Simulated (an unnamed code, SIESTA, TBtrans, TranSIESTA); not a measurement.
# Transport through 4 layers of LiF(001) between Al(100) leads (relaxed at zero bias, lead layers held)

Aim: how much does the transmission of 4 layers of LiF(001) between Al(100) leads (relaxed at zero bias, lead layers held) hang on the level of theory? The current runs along the third cell vector; the first and last atoms are layers of the leads.

Main program and level: SIESTA 5.4.2, the unnamed code, TranSIESTA 5.4.2 and TBtrans 5.4.2; PBE, numerical atomic orbitals (DZP), PseudoDojo norm-conserving files converted to PSML; other levels are named step by step, in the first sound run; inputs show where later runs differ.

This is a report of a sequence of runs, with most program output left out.

## (1) The starting structure

The cell holds 20 atoms: 12 Al, 4 F and 4 Li. Cell: a = 2.857 Å, b = 2.857 Å, c = 33.510 Å, α = 90.0°, β = 90.0°, γ = 90.0°. Regions: left electrode layer, 4 atoms (4 Al); scattering region, 12 atoms (4 Al, 4 F and 4 Li); right electrode layer, 4 atoms (4 Al). The structure's axis is c.

## (2) Relaxing the channel

Contact distances set the coupling to the leads, so they are relaxed before any transport step; the lead layers are held so that they stay copies of the electrode cell.

Contents of RELAX.fdf:

```
SystemLabel RELAX
NumberOfAtoms 20
NumberOfSpecies 3
%block ChemicalSpeciesLabel
  1 13 Al
  2 9 F
  3 3 Li
%endblock ChemicalSpeciesLabel
LatticeConstant 1.0 Ang
%block LatticeVectors
  2.856711 0.000000 0.000000
  0.000000 2.856711 0.000000
  0.000000 0.000000 33.510000
%endblock LatticeVectors
AtomicCoordinatesFormat Ang
%block AtomicCoordinatesAndAtomicSpecies
  0.000000 0.000000 1.010000 1
  1.428356 1.428356 3.030000 1
  0.000000 0.000000 5.050000 1
  1.428356 1.428356 7.070000 1
  0.000000 0.000000 9.090000 1
  1.428356 1.428356 11.110000 1
  1.428356 1.428356 13.710000 2
  0.000000 0.000000 13.710000 3
  0.000000 0.000000 15.740000 2
  1.428356 1.428356 15.740000 3
  1.428356 1.428356 17.770000 2
  0.000000 0.000000 17.770000 3
  0.000000 0.000000 19.800000 2
  1.428356 1.428356 19.800000 3
  0.000000 0.000000 22.400000 1
  1.428356 1.428356 24.420000 1
  0.000000 0.000000 26.440000 1
  1.428356 1.428356 28.460000 1
  0.000000 0.000000 30.480000 1
  1.428356 1.428356 32.500000 1
%endblock AtomicCoordinatesAndAtomicSpecies
XC.Functional GGA
XC.Authors PBE
PAO.BasisSize DZP
PAO.EnergyShift 0.01 Ry
PAO.SplitNorm 0.15
Mesh.Cutoff 300 Ry
ElectronicTemperature 800 K
Spin non-polarized
MaxSCFIterations 100
SCF.MustConverge false
SCF.DM.Tolerance 0.0002
SCF.H.Tolerance 0.002 eV
SCF.Mixer.Method Pulay
SCF.Mixer.Weight 0.05
SCF.Mixer.History 10
WriteMullikenPop 1
PAO.Polarization.NonPerturbative true
%block kgrid.MonkhorstPack
  10 0 0 0.0
  0 10 0 0.0
  0 0 2 0.0
%endblock kgrid.MonkhorstPack
Diag.ParallelOverK true
MD.TypeOfRun Broyden
MD.Steps 40
MD.MaxForceTol 0.05 eV/Ang
MD.MaxDispl 0.15 Ang
Geometry.Must.Converge false
WriteForces true
WriteMDXmol true
%block Geometry.Constraints
  atom [1 -- 4]
  atom [17 -- 20]
%endblock Geometry.Constraints
```

On the command line:

```sh
> OMP_NUM_THREADS=1 mpirun -n 4 siesta RELAX.fdf > relax.out
```

Relaxation path:

| step | energy less that of the first step (eV) |
| --- | --- |
| 1 | 0.0000 |
| 2 | -0.0022 |
| 3 | -0.0118 |
| 4 | -0.0177 |
| 5 | -0.0307 |

The atoms that moved most (Å):

| atom | dx | dy | dz | length |
| --- | --- | --- | --- | --- |
| F7 | 0.000 | 0.000 | 0.065 | 0.065 |
| F13 | 0.000 | 0.000 | -0.065 | 0.065 |
| Li8 | 0.000 | 0.000 | 0.059 | 0.059 |
| Li14 | 0.000 | 0.000 | -0.059 | 0.059 |
| Al6 | 0.000 | 0.000 | 0.054 | 0.054 |
| Al15 | 0.000 | 0.000 | -0.054 | 0.054 |
| Al5 | 0.000 | 0.000 | 0.022 | 0.022 |
| Al16 | 0.000 | 0.000 | -0.022 | 0.022 |

The relaxed structure:

```cif
data_structure
_symmetry_space_group_name_H-M 'P 1'
_symmetry_Int_Tables_number 1
_cell_length_a 2.8567
_cell_length_b 2.8567
_cell_length_c 33.5100
_cell_angle_alpha 90.000
_cell_angle_beta 90.000
_cell_angle_gamma 90.000
_cell_volume 273.47
loop_
_atom_site_label
_atom_site_type_symbol
_atom_site_fract_x
_atom_site_fract_y
_atom_site_fract_z
_atom_site_occupancy
Al1 Al 0.00000 0.00000 0.03014 1
Al2 Al 0.50000 0.50000 0.09042 1
Al3 Al 0.00000 0.00000 0.15070 1
Al4 Al 0.50000 0.50000 0.21098 1
Al5 Al 0.00000 0.00000 0.27191 1
Al6 Al 0.50000 0.50000 0.33314 1
F7 F 0.50000 0.50000 0.41107 1
Li8 Li 0.00000 0.00000 0.41090 1
F9 F 0.00000 0.00000 0.47012 1
Li10 Li 0.50000 0.50000 0.47014 1
F11 F 0.50000 0.50000 0.52988 1
Li12 Li 0.00000 0.00000 0.52986 1
F13 F 0.00000 0.00000 0.58893 1
Li14 Li 0.50000 0.50000 0.58910 1
Al15 Al 0.00000 0.00000 0.66686 1
Al16 Al 0.50000 0.50000 0.72809 1
Al17 Al 0.00000 0.00000 0.78902 1
Al18 Al 0.50000 0.50000 0.84930 1
Al19 Al 0.00000 0.00000 0.90958 1
Al20 Al 0.50000 0.50000 0.96986 1
```

Numbers from this step:

- free energy: -4233.6856 eV
- Fermi energy: -5.238 eV
- orbitals: 232
- largest force component on a free atom: 0.04254 eV/Å
- geometry steps: 6

The path lists 5 of the run's 6 geometries; the energy of the last one is missing from the table. From the first geometry to the last the energy changes by -0.0321 eV.

## (3) The same cell by plane waves

This step: PBE, plane waves with PAW; transmission by layers (unnamed code).

Plane waves have no basis tied to the atoms, so this run checks the orbital bases from outside. It uses PAW potentials and a periodic cell whose end atoms stand for the leads. Level: PBE, plane waves with PAW; transmission by layers.

Contents of input.yaml:

```yaml
crystal:
  lattice:
    - [2.856711396, 0.0, 0.0]
    - [0.0, 2.856711396, 0.0]
    - [0.0, 0.0, 33.51]
  atoms:
    - { symbol: Al, position: [0.0, 0.0, 0.0301402566] }
    - { symbol: Al, position: [0.5000001057, 0.5000001057, 0.0904207699] }
    - { symbol: Al, position: [0.0, 0.0, 0.1507012832] }
    - { symbol: Al, position: [0.5000001057, 0.5000001057, 0.2109817965] }
    - { symbol: Al, position: [1.586e-07, 1.586e-07, 0.2719118428] }
    - { symbol: Al, position: [0.5000000124, 0.5000000124, 0.3331448035] }
    - { symbol: F, position: [0.4999999431, 0.4999999401, 0.4110711859] }
    - { symbol: Li, position: [7.54e-08, 7.8e-08, 0.4109044045] }
    - { symbol: F, position: [1.035e-07, 1.026e-07, 0.4701208845] }
    - { symbol: Li, position: [0.5000000429, 0.5000000431, 0.4701410255] }
    - { symbol: F, position: [0.4999999488, 0.4999999494, 0.5298790299] }
    - { symbol: Li, position: [1.056e-07, 1.069e-07, 0.5298590261] }
    - { symbol: F, position: [1.269e-07, 1.186e-07, 0.5889288304] }
    - { symbol: Li, position: [0.4999999901, 0.4999999912, 0.5890955968] }
    - { symbol: Al, position: [8.02e-08, 8.02e-08, 0.666855602] }
    - { symbol: Al, position: [0.499999944, 0.499999944, 0.7280884095] }
    - { symbol: Al, position: [0.0, 0.0, 0.7890182037] }
    - { symbol: Al, position: [0.5000001057, 0.5000001057, 0.849298717] }
    - { symbol: Al, position: [0.0, 0.0, 0.9095792303] }
    - { symbol: Al, position: [0.5000001057, 0.5000001057, 0.9698597435] }
kpoints:
  mp_grid: { grid: [10, 10, 1] }
hamiltonian:
  xc: pbe
scf:
  occupations: { method: fermi_dirac, width: 0.05 }
output:
  transmission: { leads: [[0, 2]], e_range: [-1.0, 1.0], de: 0.04, kmesh: [18, 18] }
  write_potential: true
  write_density: true
  volumetric_format: npy
```

On the command line:

```sh
> dft run input.yaml --threads 4 --pin off --max-ram 16384MiB --backend cpu --events-out ev --progress --plain --runs-dir out
```

It took 41 s on 4 threads; peak memory 0.88 GiB.

Numbers from this step:

* free energy: -10513.3105 eV
* transmission at the Fermi level: 2.48e-6

One spin. Table of transmission by energy, zero at the Fermi level:

```csv
energy (eV),transmission
-1.000,2.3e-6
-0.920,2.4e-6
-0.800,3.1e-6
-0.720,2.5e-6
-0.600,2.6e-6
-0.520,2.5e-6
-0.440,2.3e-6
-0.320,2.3e-6
-0.240,2.5e-6
-0.160,4.7e-6
-0.120,3.5e-5
-0.040,2.5e-6
0.000,2.5e-6
0.040,6.8e-6
0.160,2.7e-6
0.240,2.6e-6
0.280,1.4e-4
0.320,2.6e-6
0.440,2.8e-6
0.520,3.1e-5
0.560,1.6e-4
0.600,6.9e-6
0.720,2.6e-6
0.760,3.0e-5
0.800,5.2e-6
0.920,3.1e-6
1.000,2.2e-4
```

One spin. Table of open channels of the lead by energy, zero at the Fermi level:

```csv
energy (eV),open channels of the lead
-1.000,1.55
-0.920,1.56
-0.800,1.55
-0.720,1.56
-0.600,1.53
-0.520,1.53
-0.440,1.55
-0.320,1.53
-0.240,1.53
-0.160,1.58
-0.040,1.71
0.000,1.71
0.040,1.71
0.160,1.70
0.240,1.80
0.320,1.74
0.440,1.70
0.520,1.68
0.600,1.69
0.720,1.77
0.800,1.75
0.920,1.84
1.000,1.86
```

The transmission at the Fermi level is 2.5e-6.

## (4) One principal layer of the lead

This step: PBE, numerical atomic orbitals (DZP), PseudoDojo norm-conserving files converted to PSML; periodic bulk run (SIESTA 5.4.2).

System of this step: principal layer of the lead. The cell holds 4 atoms: 4 Al. Its edges and angles: a = 2.857 Å, b = 2.857 Å, c = 8.080 Å, α = 90.0°, β = 90.0°, γ = 90.0°. The structure's axis is c.

The half-infinite leads enter through self-energies, which come from the Hamiltonian of one bulk principal layer. This run also gives the lead's Fermi level, to which the junction is matched.

Contents of ELEC.fdf:

```
SystemLabel ELEC
NumberOfAtoms 4
NumberOfSpecies 3
%block ChemicalSpeciesLabel
  1 13 Al
  2 9 F
  3 3 Li
%endblock ChemicalSpeciesLabel
LatticeConstant 1.0 Ang
%block LatticeVectors
  2.856711 0.000000 0.000000
  0.000000 2.856711 0.000000
  0.000000 0.000000 8.080000
%endblock LatticeVectors
AtomicCoordinatesFormat Ang
%block AtomicCoordinatesAndAtomicSpecies
  0.000000 0.000000 1.010000 1
  1.428356 1.428356 3.030000 1
  0.000000 0.000000 5.050000 1
  1.428356 1.428356 7.070000 1
%endblock AtomicCoordinatesAndAtomicSpecies
XC.Functional GGA
XC.Authors PBE
PAO.BasisSize DZP
PAO.EnergyShift 0.01 Ry
PAO.SplitNorm 0.15
Mesh.Cutoff 300 Ry
ElectronicTemperature 300 K
Spin non-polarized
MaxSCFIterations 200
SCF.MustConverge true
SCF.DM.Tolerance 0.0001
SCF.H.Tolerance 0.001 eV
SCF.Mixer.Method Pulay
SCF.Mixer.Weight 0.05
SCF.Mixer.History 10
WriteMullikenPop 1
PAO.Polarization.NonPerturbative true
%block kgrid.MonkhorstPack
  10 0 0 0.0
  0 10 0 0.0
  0 0 12 0.0
%endblock kgrid.MonkhorstPack
Diag.ParallelOverK true
TS.HS.Save true
TS.DE.Save true
```

On the command line:

```sh
> OMP_NUM_THREADS=1 mpirun -n 4 siesta ELEC.fdf > dzp.lead.out
```

Numbers from this step:

* free energy: -251.5577 eV
* Fermi energy: -4.533 eV
* orbitals: 52
* largest coupling past the next principal layer: 0 eV

SIESTA lists orbital radii in bohr. The longest on the lead's atoms, 7.97 bohr, is 4.22 Å, so two such orbitals overlap up to 8.43 Å; the nearest atoms of layers two apart are 10.30 Å apart. The projectors of the pseudopotentials let the Hamiltonian reach a little farther than the overlap.

The open system couples each principal layer to its neighbours alone. The stored Hamiltonian has no element past the next layer.

## (5) The junction at zero bias, case PBE, DZP

This step: PBE, numerical atomic orbitals (DZP), PseudoDojo norm-conserving files converted to PSML; open system by non-equilibrium Green functions (TranSIESTA 5.4.2).

System of this step: 4 layers of LiF(001) between Al(100) leads as built, then relaxed. The cell holds 20 atoms: 12 Al, 4 F and 4 Li. Cell: a = 2.857 Å, b = 2.857 Å, c = 33.510 Å, α = 90.0°, β = 90.0°, γ = 90.0°. Regions: left electrode layer, 4 atoms (4 Al); scattering region, 12 atoms (4 Al, 4 F and 4 Li); right electrode layer, 4 atoms (4 Al). The structure's axis is c.

The scattering region is made self-consistent with the leads attached; the density comes from a contour in the complex plane, and the charge is free to flow in or out.

Contents of DEV.fdf:

```
SystemLabel DEV
NumberOfAtoms 20
NumberOfSpecies 3
%block ChemicalSpeciesLabel
  1 13 Al
  2 9 F
  3 3 Li
%endblock ChemicalSpeciesLabel
LatticeConstant 1.0 Ang
%block LatticeVectors
  2.856711 0.000000 0.000000
  0.000000 2.856711 0.000000
  0.000000 0.000000 33.510000
%endblock LatticeVectors
AtomicCoordinatesFormat Ang
%block AtomicCoordinatesAndAtomicSpecies
  0.000000 0.000000 1.010000 1
  1.428356 1.428356 3.030000 1
  0.000000 0.000000 5.050000 1
  1.428356 1.428356 7.070000 1
  0.000000 0.000000 9.111766 1
  1.428356 1.428356 11.163682 1
  1.428356 1.428356 13.774995 2
  0.000000 0.000000 13.769407 3
  0.000000 0.000000 15.753751 2
  1.428356 1.428356 15.754426 3
  1.428356 1.428356 17.756246 2
  0.000000 0.000000 17.755576 3
  0.000000 0.000000 19.735005 2
  1.428356 1.428356 19.740593 3
  0.000000 0.000000 22.346331 1
  1.428356 1.428356 24.398243 1
  0.000000 0.000000 26.440000 1
  1.428356 1.428356 28.460000 1
  0.000000 0.000000 30.480000 1
  1.428356 1.428356 32.500000 1
%endblock AtomicCoordinatesAndAtomicSpecies
XC.Functional GGA
XC.Authors PBE
PAO.BasisSize DZP
PAO.EnergyShift 0.01 Ry
PAO.SplitNorm 0.15
Mesh.Cutoff 300 Ry
ElectronicTemperature 300 K
Spin non-polarized
MaxSCFIterations 200
SCF.MustConverge true
SCF.DM.Tolerance 0.002
SCF.H.Tolerance 0.03 eV
TS.SCF.DM.Tolerance 0.0001
TS.SCF.H.Tolerance 2.205e-04 Ry
SCF.Mixer.Method Pulay
SCF.Mixer.Weight 0.05
SCF.Mixer.History 10
WriteMullikenPop 1
PAO.Polarization.NonPerturbative true
%block kgrid.MonkhorstPack
  10 0 0 0.0
  0 10 0 0.0
  0 0 2 0.0
%endblock kgrid.MonkhorstPack
%block TS.Elecs
  Left
  Right
%endblock TS.Elecs
%block TS.Elec.Left
  HS ELEC.TSHS
  DM-init bulk
  chemical-potential Left
  semi-inf-direction -A3
  electrode-position 1
  bulk true
  Eta 0.0001 eV
  Out-of-core true
  tbt.Out-of-core false
%endblock TS.Elec.Left
%block TS.Elec.Right
  HS ELEC.TSHS
  DM-init bulk
  chemical-potential Right
  semi-inf-direction +A3
  electrode-position end -1
  bulk true
  Eta 0.0001 eV
  Out-of-core true
  tbt.Out-of-core false
%endblock TS.Elec.Right
%block TS.ChemPots
  Left
  Right
%endblock TS.ChemPots
%block TS.ChemPot.Left
  mu V/2
  contour.eq
    begin
      C-Left
      T-Left
    end
%endblock TS.ChemPot.Left
%block TS.Contour.C-Left
  part circle
  from -70.0 eV + V/2 to -10 kT + V/2
  points 40
  method g-legendre
%endblock TS.Contour.C-Left
%block TS.Contour.T-Left
  part tail
  from prev to inf
  points 10
  method g-fermi
%endblock TS.Contour.T-Left
%block TS.ChemPot.Right
  mu -V/2
  contour.eq
    begin
      C-Right
      T-Right
    end
%endblock TS.ChemPot.Right
%block TS.Contour.C-Right
  part circle
  from -70.0 eV - V/2 to -10 kT - V/2
  points 40
  method g-legendre
%endblock TS.Contour.C-Right
%block TS.Contour.T-Right
  part tail
  from prev to inf
  points 10
  method g-fermi
%endblock TS.Contour.T-Right
TS.Elecs.Neglect.Principal true
TS.Contours.Eq.Pole 2.5 eV
%block TS.Contours.nEq
  neq
%endblock TS.Contours.nEq
%block TS.Contour.nEq.neq
  part line
  from -|V|/2 - 5 kT to |V|/2 + 5 kT
  delta 0.02 eV
  method mid-rule
%endblock TS.Contour.nEq.neq
Diag.ParallelOverK true
SaveElectrostaticPotential true
DM.UseSaveDM true
SolutionMethod transiesta
TS.Voltage 0 eV
TS.SCF.dQ.Converge false
TS.Contours.nEq.Eta 0.005 eV
```

On the command line:

```sh
> OMP_NUM_THREADS=1 mpirun -n 4 siesta DEV.fdf > dzp.scf0.out
```

Numbers from this step:

```yaml
orbitals: 232
excess_charge_of_the_open_region: -0.00192 e
```

The open region is not held to a fixed charge; it ends 0.0019 electron under neutrality, which is small.

## (6) Transmission at zero bias, case PBE, DZP

This step: PBE, numerical atomic orbitals (DZP), PseudoDojo norm-conserving files converted to PSML; open system by non-equilibrium Green functions (TBtrans 5.4.2).

With the Hamiltonian fixed, the transmission follows on an energy grid along the real axis; no further self-consistency is needed.

Contents of TBT.fdf:

```
TS.Voltage 0 eV
%block TBT.k
  18 0 0 0.0
  0 18 0 0.0
  0 0 1 0.0
%endblock TBT.k
%block TBT.Contour.line
  from -1.02 eV to 1.02 eV
  delta 0.04 eV
  method mid-rule
%endblock TBT.Contour.line
TBT.T.Bulk true
TBT.DOS.Gf true
TBT.T.Eig 0
TBT.Elecs.Eta 0.0001 eV
%include DEV.fdf
```

On the command line:

```sh
> OMP_NUM_THREADS=1 mpirun -n 4 tbtrans TBT.fdf > dzp.tbt0.out
```

This step gave:

```
transmission at the Fermi level : 5.98e-6
open channels of the lead       : 1.682
conductance                     : 2.64e-5 G₀
conductance per area            : 2.51e10 S/m²
```

One spin. Transmission against energy, zero at the Fermi level:

```
energy (eV)  transmission
     -1.000        2.3e-6
     -0.920        3.5e-6
     -0.800        3.9e-6
     -0.720        2.4e-6
     -0.600        7.2e-6
     -0.520        2.4e-6
     -0.440        2.4e-6
     -0.320        2.2e-6
     -0.240        2.5e-6
     -0.200        5.6e-4
     -0.160        3.0e-6
     -0.040        2.1e-4
      0.000        6.0e-6
      0.040        3.2e-6
      0.160        2.5e-6
      0.240        2.8e-6
      0.320        2.8e-6
      0.440        3.7e-6
      0.520        2.6e-5
      0.560       0.00133
      0.600        1.2e-5
      0.720        4.8e-6
      0.800        7.2e-6
      0.920        6.9e-6
      1.000        2.4e-5
```

At the mean Fermi level; k in fractions of b1, b2. Transmission by k, the first 40 of 164 rows:

| k1 | k2 | weight | t |
| --- | --- | --- | --- |
| -0.4444 | 0 | 0.006173 | 1.27e-5 |
| -0.3889 | 0 | 0.006173 | 9.85e-8 |
| -0.3333 | 0 | 0.006173 | 8.42e-7 |
| -0.2778 | 0 | 0.006173 | 1.36e-6 |
| -0.2222 | 0 | 0.006173 | 9.07e-6 |
| -0.1667 | 0 | 0.006173 | 2.37e-6 |
| -0.1111 | 0 | 0.006173 | 9.61e-8 |
| -0.05556 | 0 | 0.006173 | 5.28e-7 |
| 0 | 0 | 0.003086 | 1.12e-6 |
| 0.5 | 0 | 0.003086 | 7.76e-6 |
| -0.4444 | 0.05556 | 0.006173 | 1.11e-5 |
| -0.3889 | 0.05556 | 0.006173 | 8.04e-8 |
| -0.3333 | 0.05556 | 0.006173 | 7.88e-7 |
| -0.2778 | 0.05556 | 0.006173 | 1.34e-6 |
| -0.2222 | 0.05556 | 0.006173 | 7.32e-6 |
| -0.1667 | 0.05556 | 0.006173 | 2.85e-6 |
| -0.1111 | 0.05556 | 0.006173 | 3.26e-7 |
| -0.05556 | 0.05556 | 0.006173 | 1.81e-7 |
| 0 | 0.05556 | 0.006173 | 5.28e-7 |
| 0.05556 | 0.05556 | 0.006173 | 1.81e-7 |
| 0.1111 | 0.05556 | 0.006173 | 3.26e-7 |
| 0.1667 | 0.05556 | 0.006173 | 2.85e-6 |
| 0.2222 | 0.05556 | 0.006173 | 7.32e-6 |
| 0.2778 | 0.05556 | 0.006173 | 1.34e-6 |
| 0.3333 | 0.05556 | 0.006173 | 7.88e-7 |
| 0.3889 | 0.05556 | 0.006173 | 8.04e-8 |
| 0.4444 | 0.05556 | 0.006173 | 1.11e-5 |
| 0.5 | 0.05556 | 0.006173 | 7.09e-6 |
| -0.4444 | 0.1111 | 0.006173 | 6.67e-6 |
| -0.3889 | 0.1111 | 0.006173 | 1.57e-4 |
| -0.3333 | 0.1111 | 0.006173 | 6.70e-7 |
| -0.2778 | 0.1111 | 0.006173 | 5.36e-7 |
| -0.2222 | 0.1111 | 0.006173 | 4.58e-6 |
| -0.1667 | 0.1111 | 0.006173 | 3.61e-6 |
| -0.1111 | 0.1111 | 0.006173 | 1.64e-6 |
| -0.05556 | 0.1111 | 0.006173 | 3.26e-7 |
| 0 | 0.1111 | 0.006173 | 9.61e-8 |
| 0.05556 | 0.1111 | 0.006173 | 3.26e-7 |
| 0.1111 | 0.1111 | 0.006173 | 1.64e-6 |
| 0.1667 | 0.1111 | 0.006173 | 3.61e-6 |

Mulliken DOS an atom, one spin over height of the atomic layer and energy from the Fermi level.

log10 of the mean of each cell in states/eV. Values, 12 rows by 8 columns:
```
 0.1  0.2 -2.3 -3.1 -3.1 -2.3  0.2  0.1
-0.7 -0.7 -2.1 -3.1 -3.1 -2.1 -0.7 -0.7
-0.7 -0.6 -1.8 -3.0 -3.0 -1.8 -0.6 -0.7
-0.8 -0.7 -2.2 -3.1 -3.1 -2.2 -0.7 -0.8
-0.8 -0.7 -2.2 -3.1 -3.1 -2.2 -0.7 -0.8
-0.8 -0.7 -2.1 -3.1 -3.1 -2.1 -0.7 -0.8
-0.5 -0.4 -1.5 -2.7 -2.7 -1.5 -0.4 -0.5
-0.8 -0.7 -2.0 -3.0 -3.0 -2.0 -0.7 -0.8
-0.8 -0.8 -2.2 -3.1 -3.1 -2.2 -0.8 -0.8
-0.8 -0.8 -2.1 -3.1 -3.1 -2.1 -0.8 -0.8
-0.8 -0.8 -2.1 -3.1 -3.1 -2.1 -0.8 -0.8
-0.8 -0.8 -2.2 -3.1 -3.1 -2.2 -0.8 -0.8
```
Columns: height of the atomic layer (Å) from 9.11 to 24.4 (not evenly spaced); rows upwards: energy from the Fermi level (eV) from -1 to 1.

One spin. The open channels of the lead by energy, zero at the Fermi level:

energy (eV), open channels of the lead and a bar from the least value:
```
   -1.000       1.55 ###
   -0.960       1.52 #
   -0.880       1.53 ##
   -0.840       1.56 ####
   -0.800       1.56 ####
   -0.720       1.56 ####
   -0.680       1.53 ##
   -0.640       1.53 ##
   -0.560       1.53 ##
   -0.520       1.53 ##
   -0.440       1.53 ##
   -0.400       1.56 ####
   -0.360       1.51 
   -0.280       1.51 
   -0.240       1.53 ##
   -0.200       1.55 ###
   -0.120       1.53 ##
   -0.080       1.66 ############
   -0.040       1.71 ################
    0.000       1.68 ##############
    0.040       1.71 ################
    0.080       1.70 ###############
    0.120       1.70 ###############
    0.200       1.75 ###################
    0.240       1.77 #####################
    0.280       1.80 #######################
    0.360       1.66 ############
    0.400       1.68 #############
    0.440       1.70 ###############
    0.520       1.68 #############
    0.560       1.68 #############
    0.640       1.75 ###################
    0.680       1.80 #######################
    0.720       1.77 #####################
    0.800       1.75 ###################
    0.840       1.77 #####################
    0.880       1.81 ########################
    0.960       1.89 ##############################
    1.000       1.89 ##############################
```

The conductance is 2.6e-5 G0. That is a thermal mean; T at the Fermi level itself gives 6.0e-6 G0, and T(E) is not smooth near it. One point of the energy grid, at -0.04 eV, carries about 93 % of the thermally weighted sum, so the grid doesn't resolve T(E) there and the value is uncertain. By hand: With G0 = 2e²/h = 77.48 µS, G = 2.6e-5 × 77.48 µS = 0.00205 µS, a resistance of 489 MΩ a cell. Per area that is a resistance of 39.9 Ω µm². The largest transmission lies at k = (-0.39, 0.11), 1.6e-4.

(Continued in part 2 of 2.)

[Logs are printed without paths, hosts, clocks, repeated set-up lines and the standing remarks that a program may print on its own settings, such as how far it seeks lower states.]

[Hosts, paths, dates, database ids (printed as entryN), source tags and the programs' standing remarks are cut or masked in the printed files.]
